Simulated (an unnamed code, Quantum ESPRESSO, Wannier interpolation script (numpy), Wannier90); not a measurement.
# Berry curvature and Hall response of free-standing triangular Fe monolayer, spacing 2.52 A, part 2 of 2

How large a transverse current does the Berry curvature of free-standing triangular Fe monolayer, spacing 2.52 A drive, and how does it follow the filling?

Quantum ESPRESSO and Wannier90; PBEsol, plane waves, spinors with spin–orbit coupling; Wannier interpolation.

So far. Step 10 (Berry-phase sums): On the meshes from coarse to fine the spin Hall component z:xy at 300 K reads -0.361, -0.389 and -0.387 (hbar/e) e²/h. The last step changes it by under 1 %, so at the Fermi energy the sum has settled for this model.

## 10. Berry-phase sums (continued)

T = 300 K, mesh [240, 240, 1]. The spin Hall conductivity, z:xy by shift of the Fermi energy, zero at the neutral filling:

```
shift of the Fermi energy (eV)  spin Hall conductivity, z:xy ((hbar/e) e²/h)
                         -1.50                                         0.142
                         -1.35                                         0.333
                         -1.20                                         0.057
                         -1.05                                         0.026
                         -0.95                                        -0.197
                         -0.80                                         0.696
                         -0.65                                         0.463
                         -0.50                                         0.403
                         -0.35                                         0.064
                         -0.20                                        -0.021
                         -0.05                                        -0.306
                          0.00                                        -0.387
                          0.05                                        -0.303
                          0.20                                        -0.145
                          0.35                                         -0.43
                          0.50                                        -0.198
                          0.65                                         0.068
                          0.80                                        -0.027
                          0.95                                        -0.026
                          1.05                                        -0.036
                          1.20                                         -0.07
                          1.35                                        -0.155
                          1.50                                        -0.009
```

Sign(Ω) log10(1 + |Ω|/Å²), Ω along z of the filled states over k along [1.0, 0.0, 0.0] and k along [0.0, 1.0, 0.0].

Values, 12 rows by 16 columns, each cell a mean:
```
 0.08  0.08  0.06  0.04  0.03  0.04  0.06  0.10  0.08  0.04  0.04  0.07  0.09  0.06  0.03  0.06
 0.05  0.25  0.16  0.03  0.04  0.04  0.06  0.17  0.21  0.06  0.04  0.11  0.50  0.53  0.09  0.04
 0.04  0.06  0.01  0.03  0.06  0.08  0.07  0.04  0.02  0.05  0.04  0.06  0.34  0.92  0.26  0.06
 0.04  0.04  0.04  0.07  0.12  0.19  0.27  0.18  0.11  0.06  0.04  0.04  0.05  0.09  0.09  0.06
 0.04  0.06  0.04  0.09  0.21  0.15  0.10  0.04  0.12  0.23  0.09  0.04  0.04  0.05  0.03  0.03
 0.08  0.21  0.03  0.06  0.16  0.20 -0.02 -0.04 -0.02  0.15  0.15  0.08  0.02  0.15  0.13  0.07
 0.07  0.13  0.15  0.02  0.08  0.15  0.15 -0.02 -0.04 -0.02  0.20  0.16  0.06  0.03  0.21  0.08
 0.03  0.03  0.05  0.04  0.04  0.09  0.23  0.12  0.04  0.10  0.15  0.21  0.09  0.04  0.06  0.04
 0.06  0.09  0.09  0.05  0.04  0.04  0.06  0.11  0.18  0.27  0.19  0.12  0.07  0.04  0.04  0.04
 0.06  0.26  0.92  0.34  0.06  0.04  0.05  0.02  0.04  0.07  0.08  0.06  0.03  0.01  0.06  0.04
 0.04  0.09  0.53  0.50  0.11  0.04  0.06  0.21  0.17  0.06  0.04  0.04  0.03  0.16  0.25  0.05
 0.06  0.03  0.06  0.09  0.07  0.04  0.04  0.08  0.10  0.06  0.04  0.03  0.04  0.06  0.08  0.08
```
Columns: k along [1.0, 0.0, 0.0] from -0.5 to 0.5; rows upwards: k along [0.0, 1.0, 0.0] from -0.5 to 0.5.

## 11. Spin Hall conductivity by postw90

postw90 gives one component by its own formula, as a check of size and sign.

The input, w.win:

```
(the same file with)
berry = true
berry_task = shc
shc_method = qiao
berry_kmesh = 72 72 1
shc_alpha = 1
shc_beta = 2
shc_gamma = 3
kubo_adpt_smr = false
kubo_smr_fixed_en_width = 0.05
fermi_energy_min = -2.0842
fermi_energy_max = -0.0842
fermi_energy_step = 0.1
```

Command:

```sh
OMP_NUM_THREADS=1 mpirun -n 2 postw90.x w > shc.out
```

T = 0 K, mesh [72, 72, 1]. Table of spin Hall conductivity, z:xy by shift of the Fermi energy, zero at the Fermi energy typed for the model:

```
shift of the Fermi energy (eV)  spin Hall conductivity, z:xy ((hbar/e) e²/h)
                        -1.000                                         0.093
                        -0.900                                        -0.033
                        -0.800                                          2.46
                        -0.700                                         0.211
                        -0.600                                         0.377
                        -0.500                                         0.276
                        -0.400                                         0.064
                        -0.300                                         0.034
                        -0.200                                        -0.019
                        -0.100                                        -0.186
                         0.000                                        -0.241
                         0.100                                        -0.136
                         0.200                                        -0.141
                         0.300                                        -0.428
                         0.400                                        -0.437
                         0.500                                        -0.162
                         0.600                                        -0.021
                         0.700                                        -0.027
                         0.800                                         -0.03
                         0.900                                        -0.028
                         1.000                                        -0.024
```

The scan is centred on the Fermi energy typed for the model. At zero temperature and on this coarse mesh it is a rough check: at zero shift it gives -0.241 against -0.387 from the script's dense sum.

## 12. Size in conductance quanta

The log gives -297.6 S/cm for a cell 14.00 Å high. A sheet's conductance is that value times the height: -297.6 S/cm × 14.00×10⁻⁸ cm = -4.167×10⁻⁵ S. One quantum is e²/h = 3.874×10⁻⁵ S, so the sheet carries -1.076 e²/h, whatever the vacuum.

## 13. Outcome

```json
{
 "state": "ferromagnetic",
 "anomalous Hall conductivity at 300 K, σ_xy": "-1.076 e²/h",
 "anomalous Nernst conductivity at 300 K": "0.27 nA/K, in doubt",
 "spin Hall conductivity z:xy (spin:current,field) at 300 K": "-0.387 (hbar/e) e²/h",
 "Wannier functions": "18, miss along the path 40 meV r.m.s. near the Fermi energy"
}
```

What this shows: At 300 K the intrinsic Hall conductivity of the sheet is -1.08 e²/h. The spin Hall conductivity z:xy is -0.387 (hbar/e) e²/h. Within ±1.0 eV this spin Hall component is largest in size, about 0.71, with the Fermi energy shifted by -0.75 eV, and it changes sign in that range; away from zero shift the mesh wasn't checked. In doubt: the Nernst value (not converged in the mesh). A shift of the Fermi energy by ±0.1 eV moves the largest component between -1.07 and -0.55 e²/h, so doping, disorder or another functional can change it much. The curvature is concentrated in small spots (up to 3130 Å² on the map), which is why the sums need dense meshes. In the results only the spin Hall component with the spin along the moments is given; where spin–orbit splittings are small, it also hangs on the damping of close pairs (0.02 eV here). Only the intrinsic part is computed; wherever there are carriers, scattering adds side-jump and skew parts of either sign. The typed magnetic state was kept; it was not shown to be the lowest, and a real sample may order otherwise. The atoms were not relaxed.

[Logs and program files are shortened in this print: banners, set-up blocks, solver, clock and traceback lines can be left out without a mark of their own.]

[Logs are printed without paths, hosts, clocks, repeated set-up lines and the standing remarks that a program may print on its own settings, such as how far it seeks lower states.]

[Hosts, paths, dates, database ids (printed as entryN), source tags and the programs' standing remarks are cut or masked in the printed files.]

[Where a cell is said to come from a database of computed structures, the database is the Materials Project.]

[Lattice constants of own cells that a recipe calls measured were typed without a cited source.]

[This study's Quantum ESPRESSO runs used version 7.5.]
